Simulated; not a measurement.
# Pt(111) + 2 layers Au(111) / 5.0 Å vacuum / Pt(111) under bias

Aim: the current through Pt(111) + 2 layers Au(111) / 5.0 Å vacuum / Pt(111) against voltage, with the density solved under bias.

Program: an electronic-structure code. Level of theory: plane-wave DFT, PBE, PAW files; density and current solved under bias between two reservoirs (Landauer), atoms on ideal sites. Results are calculated unless marked as measured.

### 1. Starting point

The cell holds 24 atoms: 22 Pt and 2 Au. Its edges and angles: a = 2.773 Å, b = 2.773 Å, c = 69.236 Å, α = 90.0°, β = 90.0°, γ = 120.0°. It derives from Pt and Au. Regions: left lead, 13 atoms (11 Pt and 2 Au); right lead, 11 atoms (11 Pt). Vacuum lies along c.

### 2. The bias sweep

The density is solved on a 8×8 mesh with one point along the slab's normal, since vacuum closes the cell; the transmission takes a finer 18×18 mesh, because tunnelling weighs small parts of the zone. The current is taken at 300 K, and the energy step of 0.036 eV resolves that Fermi function; the density is filled with the wider smearing of 0.1 eV, which the coarser mesh needs. The outer part of each lead acts as a reservoir. Both signs of the bias are run because the two electrodes differ.

Contents of input.yaml:

```yaml
crystal:
  lattice:
    - [2.7731313745, 0.0, 0.0]
    - [-1.3865656872, 2.4016022183, 0.0]
    - [0.0, 0.0, 69.2364499509]
  atoms:
    - { symbol: Pt, position: [0.0, 0.0, 0.1011028151] }
    - { symbol: Pt, position: [0.3333333333, 0.6666666667, 0.133805998] }
    - { symbol: Pt, position: [0.6666666667, 0.3333333333, 0.1665091809] }
    - { symbol: Pt, position: [0.0, 0.0, 0.1992123638] }
    - { symbol: Pt, position: [0.3333333333, 0.6666666667, 0.2319155467] }
    - { symbol: Pt, position: [0.6666666667, 0.3333333333, 0.2646187296] }
    - { symbol: Pt, position: [0.0, 0.0, 0.2973219125] }
    - { symbol: Pt, position: [0.3333333333, 0.6666666667, 0.3300250954] }
    - { symbol: Pt, position: [0.6666666667, 0.3333333333, 0.3627282783] }
    - { symbol: Pt, position: [0.0, 0.0, 0.3954314612] }
    - { symbol: Pt, position: [0.3333333333, 0.6666666667, 0.4281346441] }
    - { symbol: Au, position: [0.6666666667, 0.3333333333, 0.4628738435] }
    - { symbol: Au, position: [0.0, 0.0, 0.4996490594] }
    - { symbol: Pt, position: [0.6666666667, 0.3333333333, 0.5718653559] }
    - { symbol: Pt, position: [0.0, 0.0, 0.6045685388] }
    - { symbol: Pt, position: [0.3333333333, 0.6666666667, 0.6372717217] }
    - { symbol: Pt, position: [0.6666666667, 0.3333333333, 0.6699749046] }
    - { symbol: Pt, position: [0.0, 0.0, 0.7026780875] }
    - { symbol: Pt, position: [0.3333333333, 0.6666666667, 0.7353812704] }
    - { symbol: Pt, position: [0.6666666667, 0.3333333333, 0.7680844533] }
    - { symbol: Pt, position: [0.0, 0.0, 0.8007876362] }
    - { symbol: Pt, position: [0.3333333333, 0.6666666667, 0.8334908191] }
    - { symbol: Pt, position: [0.6666666667, 0.3333333333, 0.866194002] }
    - { symbol: Pt, position: [0.0, 0.0, 0.8988971849] }
kpoints:
  mp_grid: { grid: [8, 8, 1] }
hamiltonian:
  xc: pbe
scf:
  occupations: { method: fermi_dirac, width: 0.1 }
  max_iter: 80
output:
  current_voltage:
    leads: [[4, 5], [17, 18]]
    bias: [0.5, -0.5, 1.0, -1.0]
    kmesh: [18, 18]
    de: 0.036
    electrode_ends: [12, 13]
  write_potential: true
  write_density: true
  volumetric_format: npy
  elf: true
```

Launch:

```console
$ dft run input.yaml --threads 4 --pin off --max-ram 15360MiB --backend cpu --events-out ev --progress --plain --runs-dir out
```

Numbers of over 12 decimals in the logs are rounded to 6 here.

Output:

```text
Engine: dft, aarch64-unknown-linux-gnu
Pseudopotentials: kind: paw
Pseudopotential: Pt, paw, valence charge 18, recommended cutoff 420 eV (normal), Pt.paw
Pseudopotential: Au, paw, valence charge 19, recommended cutoff 420 eV (normal), Au.paw
Functional definition: PBE
  parameter kappa = 0.804
  parameter beta = 0.066725
  exchange = pbe_x(kappa = kappa, mu = beta*pi^2/3)
  correlation = pbe_c(beta = beta)
Crystal: 24 atoms, lattice volume = 461.112 Å³
Basis set: ecut = 420 eV, 9063 PW (Γ)
Bands: 261, of which v1, the nominal top of the filled ones, is band 217 counted from 1 (216 counted from 0)
Symmetry: 6 space group operations
Space group: P3m1 (ITA 156), of the structure as read, at distance tolerance 7.7e-5 Å
k-points: 10 of 64 (time reversal used)
Non-local potential: Pt, projectors of the file, l = 0: 3, l = 1: 2, l = 2: 2, l = 3: 1
Non-local potential: Au, projectors of the file, l = 0: 3, l = 1: 2, l = 2: 2, l = 3: 1
PAW form: soft (Blöchl's): semilocal exchange-correlation on the pseudo side does not see the compensation charge
PAW one-centre angular grid: Pt, 590 points (default); XC on 64 Gauss nodes
PAW one-centre angular grid: Au, 590 points (default); XC on 64 Gauss nodes
Initial density: superposition of atomic densities (neutral atoms: chi_scale 0, normalization atom), corrected by the library's trained network
Initial wavefunctions: pseudopotential atomic-orbital guess
Functional: x = pbe(κ = 0.804, μ = 0.219515), c = pbe(β = 0.066725)
SCF iter   1: F=—  HF=-301803.921801 eV  |F-HF|=—  |Δ(HF+E_count)|=         —  Δρ=3.67e-2  dr2=1.50e3  ethr=1.77e-3  ⟨swp⟩=6.7  Hψ=10087  notcnv=0  defer=108
preconditioner: auto → LDOS  [metal: Δε(μ)=0.010 eV  Ē_g=8.558 eV  σ=0.100 eV  W_gap=0.03  n_scr=148 (ndim 8)  ℏωp=26.9 eV  f_vac=0.188  D(μ)=34.79/eV (n_scr^D=422)  β→1.0]
SCF iter   2: F=—  HF=-301803.083671 eV  |F-HF|=—  |Δ(HF+E_count)|=   8.38e-1  Δρ=1.65e-2  dr2=1.30e2  ethr=1.77e-3  ⟨swp⟩=1.8  Hψ=3056  notcnv=0  defer=144
SCF iter   3: F=—  HF=-301802.951579 eV  |F-HF|=—  |Δ(HF+E_count)|=   1.32e-1  Δρ=1.96e-3  dr2=1.25e0  ethr=1.77e-3  ⟨swp⟩=1.4  Hψ=2422  notcnv=0  defer=144
SCF iter   4: F=—  HF=-301802.952833 eV  |F-HF|=—  |Δ(HF+E_count)|=   1.25e-3  Δρ=5.70e-4  dr2=1.92e-2  ethr=2.89e-4  ⟨swp⟩=1.2  Hψ=3017  notcnv=0  defer=144
SCF iter   5: F=—  HF=-301802.952842 eV  |F-HF|=—  |Δ(HF+E_count)|=   9.07e-6  Δρ=2.28e-4  dr2=2.58e-3  ethr=4.43e-6  ⟨swp⟩=1.7  Hψ=2609  notcnv=0  defer=144
SCF iter   6: F=—  HF=-301802.952915 eV  |F-HF|=—  |Δ(HF+E_count)|=   7.29e-5  Δρ=9.17e-5  dr2=2.22e-4  ethr=5.95e-7  ⟨swp⟩=2.0  Hψ=2745  notcnv=0  defer=144
SCF iter   7: F=—  HF=-301802.952869 eV  |F-HF|=—  |Δ(HF+E_count)|=   4.66e-5  Δρ=4.09e-5  dr2=4.18e-5  ethr=5.11e-8  ⟨swp⟩=2.3  Hψ=3409  notcnv=0  defer=144
SCF iter   8: F=—  HF=-301802.953528 eV  |F-HF|=—  |Δ(HF+E_count)|=   6.60e-4  Δρ=1.90e-5  dr2=1.12e-5  ethr=9.64e-9  ⟨swp⟩=2.4  Hψ=3656  notcnv=0  defer=144
SCF iter   9: F=—  HF=-301802.953528 eV  |F-HF|=—  |Δ(HF+E_count)|=   1.06e-7  Δρ=8.86e-6  dr2=1.63e-6  ethr=2.58e-9  ⟨swp⟩=2.0  Hψ=3453  notcnv=0  defer=144
SCF iter  10: F=—  HF=-301802.953528 eV  |F-HF|=—  |Δ(HF+E_count)|=   1.52e-8  Δρ=4.43e-6  dr2=4.65e-7  ethr=3.76e-10  ⟨swp⟩=2.4  Hψ=3733  notcnv=0  defer=144
SCF iter  11: F=—  HF=-301802.953528 eV  |F-HF|=—  |Δ(HF+E_count)|=   7.63e-9  Δρ=1.89e-6  dr2=1.09e-7  ethr=1.07e-10  ⟨swp⟩=1.8  Hψ=2551  notcnv=0  defer=144
SCF iter  12: F=-301802.953528 eV  HF=-301802.953528 eV  |F-HF|=1.51e-8  |Δ(HF+E_count)|=   1.40e-9  Δρ=6.60e-7  dr2=1.62e-8  ethr=2.30e-11  ⟨swp⟩=12.4  Hψ=9438  notcnv=0
SCF 1 converged in 12 iterations: F = -301802.953528 eV  dr2 = 1.62e-8
  greatest PAW one-centre occupation: 1.000 electrons in one spin orbital (limit 2), on the Au atom at site 12 (counted from 0), in its partial waves of l = 0
bias +0 V, iteration  1: dr2 1.80e-1 eV, mean Fermi level 17.1576 eV
bias +0 V, iteration  2: dr2 4.24e-3 eV, mean Fermi level 17.1544 eV
bias +0 V, iteration  3: dr2 2.49e-3 eV, mean Fermi level 17.1573 eV
bias +0 V, iteration  4: dr2 3.54e-4 eV, mean Fermi level 17.1574 eV
bias +0 V, iteration  5: dr2 6.96e-5 eV, mean Fermi level 17.1581 eV
bias +0 V, iteration  6: dr2 1.15e-5 eV, mean Fermi level 17.1581 eV
bias +0 V, iteration  7: dr2 3.25e-6 eV, mean Fermi level 17.1581 eV
bias +0 V, iteration  8: dr2 3.57e-7 eV, mean Fermi level 17.1580 eV
bias +0 V, iteration  9: dr2 1.25e-7 eV, mean Fermi level 17.1580 eV
bias +0 V, iteration 10: dr2 8.40e-9 eV, mean Fermi level 17.1580 eV
bias +0.5 V, iteration  1: dr2 2.51e3 eV, mean Fermi level 17.1838 eV
bias +0.5 V, iteration  2: dr2 5.67e2 eV, mean Fermi level 17.1513 eV
bias +0.5 V, iteration  3: dr2 2.16e0 eV, mean Fermi level 17.1412 eV
bias +0.5 V, iteration  4: dr2 8.01e-1 eV, mean Fermi level 17.1421 eV
bias +0.5 V, iteration  5: dr2 4.29e-2 eV, mean Fermi level 17.1421 eV
bias +0.5 V, iteration  6: dr2 5.23e-3 eV, mean Fermi level 17.1418 eV
bias +0.5 V, iteration  7: dr2 1.96e-4 eV, mean Fermi level 17.1418 eV
bias +0.5 V, iteration  8: dr2 2.34e-4 eV, mean Fermi level 17.1421 eV
bias +0.5 V, iteration  9: dr2 1.46e-5 eV, mean Fermi level 17.1420 eV
bias +0.5 V, iteration 10: dr2 9.16e-7 eV, mean Fermi level 17.1420 eV
bias +0.5 V, iteration 11: dr2 1.05e-7 eV, mean Fermi level 17.1420 eV
bias +0.5 V, iteration 12: dr2 6.56e-8 eV, mean Fermi level 17.1420 eV
bias -0.5 V, iteration  1: dr2 7.71e-4 eV, mean Fermi level 17.1740 eV
bias -0.5 V, iteration  2: dr2 2.78e-4 eV, mean Fermi level 17.1745 eV
bias -0.5 V, iteration  3: dr2 4.29e-5 eV, mean Fermi level 17.1743 eV
bias -0.5 V, iteration  4: dr2 3.97e-6 eV, mean Fermi level 17.1745 eV
bias -0.5 V, iteration  5: dr2 1.23e-6 eV, mean Fermi level 17.1744 eV
bias -0.5 V, iteration  6: dr2 2.65e-7 eV, mean Fermi level 17.1744 eV
bias -0.5 V, iteration  7: dr2 4.90e-8 eV, mean Fermi level 17.1744 eV
bias +1 V, iteration  1: dr2 1.25e-2 eV, mean Fermi level 17.1252 eV
bias +1 V, iteration  2: dr2 2.66e-2 eV, mean Fermi level 17.1236 eV
bias +1 V, iteration  3: dr2 4.04e-3 eV, mean Fermi level 17.1239 eV
bias +1 V, iteration  4: dr2 1.32e-3 eV, mean Fermi level 17.1239 eV
bias +1 V, iteration  5: dr2 1.89e-4 eV, mean Fermi level 17.1239 eV
bias +1 V, iteration  6: dr2 1.12e-4 eV, mean Fermi level 17.1239 eV
bias +1 V, iteration  7: dr2 1.16e-5 eV, mean Fermi level 17.1238 eV
bias +1 V, iteration  8: dr2 1.19e-6 eV, mean Fermi level 17.1238 eV
bias +1 V, iteration  9: dr2 5.90e-7 eV, mean Fermi level 17.1238 eV
bias +1 V, iteration 10: dr2 4.92e-8 eV, mean Fermi level 17.1238 eV
bias -1 V, iteration  1: dr2 1.87e-2 eV, mean Fermi level 17.1923 eV
bias -1 V, iteration  2: dr2 5.68e-3 eV, mean Fermi level 17.1914 eV
bias -1 V, iteration  3: dr2 2.15e-2 eV, mean Fermi level 17.1903 eV
bias -1 V, iteration  4: dr2 1.76e-3 eV, mean Fermi level 17.1903 eV
bias -1 V, iteration  5: dr2 1.90e-3 eV, mean Fermi level 17.1903 eV
bias -1 V, iteration  6: dr2 3.78e-4 eV, mean Fermi level 17.1903 eV
bias -1 V, iteration  7: dr2 5.33e-5 eV, mean Fermi level 17.1903 eV
bias -1 V, iteration  8: dr2 1.00e-5 eV, mean Fermi level 17.1902 eV
bias -1 V, iteration  9: dr2 3.86e-5 eV, mean Fermi level 17.1901 eV
bias -1 V, iteration 10: dr2 1.50e-6 eV, mean Fermi level 17.1902 eV
bias -1 V, iteration 11: dr2 8.13e-8 eV, mean Fermi level 17.1902 eV
transmission: 176 of 1739 steps passed
transmission: 349 of 1739 steps passed
[...]
transmission: 1739 of 1739 steps passed
WARN: The output density's exchange-correlation potential varies sharply where the density is thin. Do not read a vacuum level from v_tot or v_xc, or from such a field of the output density. On a cell that repeats whose density bears no net charge and no dipole along the vacuum's axis use v_es (v_loc + v_h of the components); under efield.dipole_correction with no amplitude use v_es + v_field, which holds any externa [...]
SCF converged after 12 iterations
Free energy (F): -301802.953528 eV
Harris-Foulkes:  -301802.953528 eV  (|F-HF|=1.51e-8)
Internal energy: -301801.642286 eV  (E = F + TS)
E sigma→0 (E₀):  -301802.297907 eV
Entropy (-TS):   -1.311242 eV (-54.635 meV/atom)
Fermi energy:    17.154845 eV
--- Per-component energies (eV) ---
  E_band       = -5792.630574
  E_kinetic    = 15246.256620
  E_local      = -733612.050326  (includes V_loc(G=0)·N_el)
  E_nonlocal   = 4544.689512
  E_hartree    = 361157.893565
  E_xc         = -6218.482713
  E_vxc        = -7217.320237  (∫ρ·V_xc dr)
  E_paw        = -227401.657608  (= ΣΔE_a)
  E_vpaw       = -7070.025300  (= ΣTr[D̂ρ^β])
  E_aug_tail   = 0.007322  (compensation charges beyond the density's cutoff)
  E_ewald      = 284481.701342
  E_smearing   = -1.311242  (= −TS)
  E_closure    = -0.000000  (closes the sum)
  Σ components = -301802.953528   (vs F -301802.953528, Δ=0.00e0)
--- Band table (eV; the first three rows and the last of 10) ---
  k-point 0: bands = [... 213 lower, 15.8974, 15.9328, 15.9328, 16.0203, 16.1387, 16.2024, 16.2024, 16.2429, ... 40 higher]
  k-point 1: bands = [... 213 lower, 15.8104, 15.8300, 15.9733, 15.9963, 16.0107, 16.1506, 16.2463, 16.2786, ... 40 higher]
  k-point 2: bands = [... 213 lower, 16.0691, 16.1902, 16.1975, 16.2027, 16.3464, 16.3653, 16.5854, 16.6192, ... 40 higher]
  k-point 9: bands = [... 213 lower, 17.1911, 17.2022, 17.2095, 20.5615, 20.7364, 21.0811, 21.0826, 21.0842, ... 40 higher]
--- Current–voltage curve ---
  leads      : [4, 5] from 7.00 to 29.64 and [17, 18] from 39.59 to 62.24 Å, reservoirs outside 21.41 and 47.83
  electrodes : end at 34.59 and 39.59 Å
  density    : 276 bands, filled at a thermal energy of 1.000e-1 eV; current at 300 K
  bias (V)   current (A)   every other point   every other energy   edges, levels   drop (V)   electrons moved   misfit (meV)   iterations
        +0      0.0000e0            0.0000e0             0.0000e0        0.0000e0     +0.000            0.00e0           30.8   10
      +0.5     1.5165e-6           1.3454e-6            1.5178e-6      4.7316e-10     +0.495           6.69e-3           30.9   12
      -0.5    -1.7808e-6          -1.6502e-6           -1.7819e-6       1.3129e-9     -0.495          -7.18e-3           31.7   7
        +1     2.8196e-6           2.3845e-6            2.8205e-6      5.2239e-10     +0.991           1.35e-2           30.9   10
        -1    -3.7078e-6          -3.4109e-6           -3.7105e-6      9.6897e-10     -0.989          -1.45e-2           32.1   11
  At 0 V the conductance is 3.3007e-6 S, 4.9560e13 S/m².
```

Wall time 17 min (4 threads of Arm Neoverse V1, shared host); peak memory 3.5 GiB.

This step gave:

```yaml
free_energy: -301802.9535 eV
energy_at_zero_smearing: -301802.2979 eV
fermi_energy: 17.15 eV
conductance_at_0_v: 4.96e13 S/m²
conductance_at_0_v_per_cell: 0.04260 G₀
current_at_0p5_v: 1.52e-6 A
voltage_drop_at_0p5_v: 0.4954 V
current_at_minus_0p5_v: -1.78e-6 A
voltage_drop_at_minus_0p5_v: -0.4951 V
current_at_1_v: 2.82e-6 A
voltage_drop_at_1_v: 0.9909 V
current_at_minus_1_v: -3.71e-6 A
voltage_drop_at_minus_1_v: -0.9893 V
cell_area: 6.660 Å²
i_v_at_the_lowest_positive_bias_per_cell: 0.03915 G₀
```

Cell area 6.660 Å². Table of current through one cell, I by bias:

| bias (V) | current through one cell, I (μA) |
| --- | --- |
| -1.000 | -3.71 |
| -0.500 | -1.78 |
| 0.000 | 0 |
| 0.500 | 1.52 |
| 1.000 | 2.82 |

Curves for up to five of the biases; the window between the two Fermi levels is ±V/2. Transmission per spin, zone mean against energy, zero at the mean Fermi level; read off at these points:

```csv
energy (eV),0 V,0.5 V,-0.5 V,1 V,-1 V
-0.792,-,-,-,0.0141,0.0542
-0.720,-,-,-,0.0154,0.0502
-0.648,-,-,-,0.0192,0.0510
-0.612,-,-,-,0.0185,0.0499
-0.540,-,0.0287,0.0520,0.0221,0.0516
-0.468,-,0.0340,0.0507,0.0224,0.0540
-0.396,-,0.0409,0.0540,0.0234,0.0541
-0.360,-,0.0430,0.0541,0.0241,0.0597
-0.288,0.0464,0.0418,0.0557,0.0285,0.0576
-0.216,0.0453,0.0387,0.0525,0.0345,0.0541
-0.144,0.0446,0.0394,0.0527,0.0392,0.0520
-0.108,0.0434,0.0393,0.0530,0.0421,0.0506
-0.036,0.0446,0.0385,0.0448,0.0399,0.0515
0.000,0.0405,0.0380,0.0440,0.0399,0.0480
0.036,0.0415,0.0383,0.0438,0.0399,0.0461
0.072,0.0427,0.0383,0.0436,0.0401,0.0448
0.108,0.0426,0.0392,0.0404,0.0410,0.0444
0.144,0.0412,0.0395,0.0397,0.0412,0.0435
0.216,0.0375,0.0406,0.0391,0.0410,0.0421
0.288,0.0367,0.0404,0.0357,0.0412,0.0409
0.360,-,0.0404,0.0360,0.0417,0.0385
0.396,-,0.0405,0.0355,0.0410,0.0380
0.468,-,0.0408,0.0352,0.0396,0.0370
0.540,-,0.0409,0.0342,0.0399,0.0370
0.612,-,-,-,0.0397,0.0364
0.648,-,-,-,0.0399,0.0321
0.720,-,-,-,0.0405,0.0312
0.792,-,-,-,0.0412,0.0306
```

Open channels of the leads at 0 V, zone mean against energy, zero at the Fermi level:

```
energy (eV)  channels left  channels right
     -0.288           1.84            1.84
     -0.252           1.97            1.97
     -0.216           2.06            2.06
     -0.180           2.08            2.08
     -0.144           2.12            2.04
     -0.108           1.93            1.93
     -0.072           1.90            1.90
     -0.036           1.95            1.91
      0.000           1.84            1.84
      0.036           1.79            1.79
      0.072           1.72            1.72
      0.108           1.60            1.60
      0.144           1.44            1.44
      0.180           1.29            1.23
      0.216           1.19            1.16
      0.252           1.21            1.21
      0.288           1.05            1.05
```

Table of Hartree potential energy less that at 0 V, planar mean by z:

| z (Å) | 0.5 V (eV) | -0.5 V (eV) | 1 V (eV) | -1 V (eV) |
| --- | --- | --- | --- | --- |
| 2.5 | 0.0986 | -0.103 | 0.194 | -0.202 |
| 5.0 | 0.210 | -0.214 | 0.416 | -0.421 |
| 7.5 | 0.234 | -0.233 | 0.465 | -0.467 |
| 10.0 | 0.234 | -0.233 | 0.466 | -0.467 |
| 12.5 | 0.233 | -0.233 | 0.465 | -0.466 |
| 15.0 | 0.232 | -0.231 | 0.463 | -0.463 |
| 17.5 | 0.231 | -0.231 | 0.461 | -0.462 |
| 20.0 | 0.231 | -0.232 | 0.461 | -0.464 |
| 22.5 | 0.232 | -0.232 | 0.463 | -0.464 |
| 25.0 | 0.233 | -0.233 | 0.465 | -0.467 |
| 27.5 | 0.233 | -0.233 | 0.465 | -0.467 |
| 30.0 | 0.230 | -0.231 | 0.460 | -0.462 |
| 32.5 | 0.220 | -0.221 | 0.447 | -0.442 |
| 35.0 | 0.205 | -0.207 | 0.424 | -0.412 |
| 37.5 | -0.0939 | 0.110 | -0.170 | 0.226 |
| 40.0 | -0.261 | 0.262 | -0.523 | 0.523 |
| 42.5 | -0.263 | 0.264 | -0.529 | 0.526 |
| 45.0 | -0.263 | 0.263 | -0.528 | 0.525 |
| 47.5 | -0.262 | 0.262 | -0.527 | 0.523 |
| 50.0 | -0.263 | 0.263 | -0.529 | 0.524 |
| 52.5 | -0.264 | 0.264 | -0.530 | 0.527 |
| 55.0 | -0.265 | 0.265 | -0.533 | 0.530 |
| 57.5 | -0.266 | 0.266 | -0.534 | 0.532 |
| 60.0 | -0.266 | 0.266 | -0.534 | 0.532 |
| 62.5 | -0.266 | 0.266 | -0.534 | 0.532 |
| 65.0 | -0.213 | 0.210 | -0.426 | 0.419 |
| 67.5 | -0.0980 | 0.0945 | -0.198 | 0.189 |

ELF in the ca plane at fractional y = 1.000, with atoms of Pt and Au within 0.2 Å of it. It is the smooth field of the valence electrons, not physical close to the nuclei.

Values, 5 rows by 16 columns, each cell a mean:
```
0.23 0.18 0.25 0.27 0.62 0.43 0.25 0.23 0.16 0.22 0.21 0.53 0.52 0.21 0.02 0.13
0.32 0.25 0.34 0.25 0.35 0.28 0.30 0.30 0.23 0.35 0.20 0.31 0.32 0.14 0.02 0.16
0.37 0.28 0.41 0.25 0.27 0.24 0.35 0.34 0.26 0.42 0.21 0.22 0.24 0.11 0.02 0.17
0.28 0.23 0.29 0.26 0.46 0.33 0.27 0.27 0.21 0.30 0.20 0.40 0.40 0.17 0.02 0.15
0.22 0.16 0.24 0.28 0.64 0.45 0.25 0.21 0.14 0.21 0.21 0.58 0.56 0.23 0.02 0.12
```
Columns run along c (16.0 Å, from fractional 0.33 to 0.56 of the cell), rows up along a (2.8 Å). Atoms in or near the plane, at fractional coordinates: Pt at (0.40, 0.00), Au at (0.50, 0.00).

Electrostatic potential energy in the ca plane at fractional y = 1.000, with atoms of Pt and Au within 0.2 Å of it. With pseudopotentials it is smooth inside the atoms' cores, unlike the true potential.

Ten even steps from '0' (-38 eV) to '9' (23 eV), each cell a mean:
```
99999999986000058999999999999861002699999999
88999888898411379888899988889974224899999999
56898756888766789865789876679987668999999999
35788634789988999743589864478999889999999999
45888645789888899754689875578998888999999999
77899877898633589877899987789986346899999999
88999988987100168988999998899962013799999999
99999999985000058999999999999851101699999999
```
Columns run along c (16.0 Å, from fractional 0.33 to 0.56 of the cell; values clipped at the 3rd and 97th percentile), rows up along a (2.8 Å). Atoms in or near the plane, at fractional coordinates: Pt at (0.40, 0.00), Au at (0.50, 0.00).

Valence density in the ca plane at fractional y = 1.000, with atoms of Pt and Au within 0.2 Å of it. It is the smooth field of the valence electrons, not physical close to the nuclei.

Ten steps, logarithmic in the rise over the least value, from '0' (0 e/Å³) to '9' (13 e/Å³), each cell a mean:
```
22211222224799852222211122221258997420000000
33222333223677632233321223322236776310000001
54323454322344322345422235432123443210000001
65333455422223222455432346542112222100000001
54323455422333322355432345542122332100000001
43222344323566532334322234432235665210000001
32212222224788742222221122221247987410000001
22111222225899852222211112211258998520000000
```
Columns run along c (16.0 Å, from fractional 0.33 to 0.56 of the cell), rows up along a (2.8 Å). Atoms in or near the plane, at fractional coordinates: Pt at (0.40, 0.00), Au at (0.50, 0.00).

The biased cycles converged, and the potential of a lead differs from one period to the next by at most 32 meV, within some hundredths of an eV as wanted.

By hand: at 1 V the transmission averages 0.0364 per spin between −V/2 and V/2, so I ≈ G0 T V = 7.748×10⁻⁵ S × 0.0364 × 1 V = 2.8e-6 A, against 2.8e-6 A from the program's sum.

### 3. Differences of the sweep

This step: plane-wave DFT, PBE, PAW files; density and current solved under bias between two reservoirs (Landauer), differences of the sweep.

Table of dI/dV by differences by bias:

```csv
bias (V),dI/dV by differences (G0 a cell)
-0.750,0.0497
-0.250,0.0460
0.250,0.0391
0.750,0.0336
```

Rectification, by row:

```
|V| (V)  I(+V) / |I(-V)|
    0.5           0.8516
      1           0.7604
```

[end of part 1 of 2]

[Logs are printed without paths, hosts, clocks, repeated set-up lines and the standing remarks that a program may print on its own settings, such as how far it seeks lower states.]

[Hosts, paths, dates, database ids (printed as entryN), source tags and the programs' standing remarks are cut or masked in the printed files.]
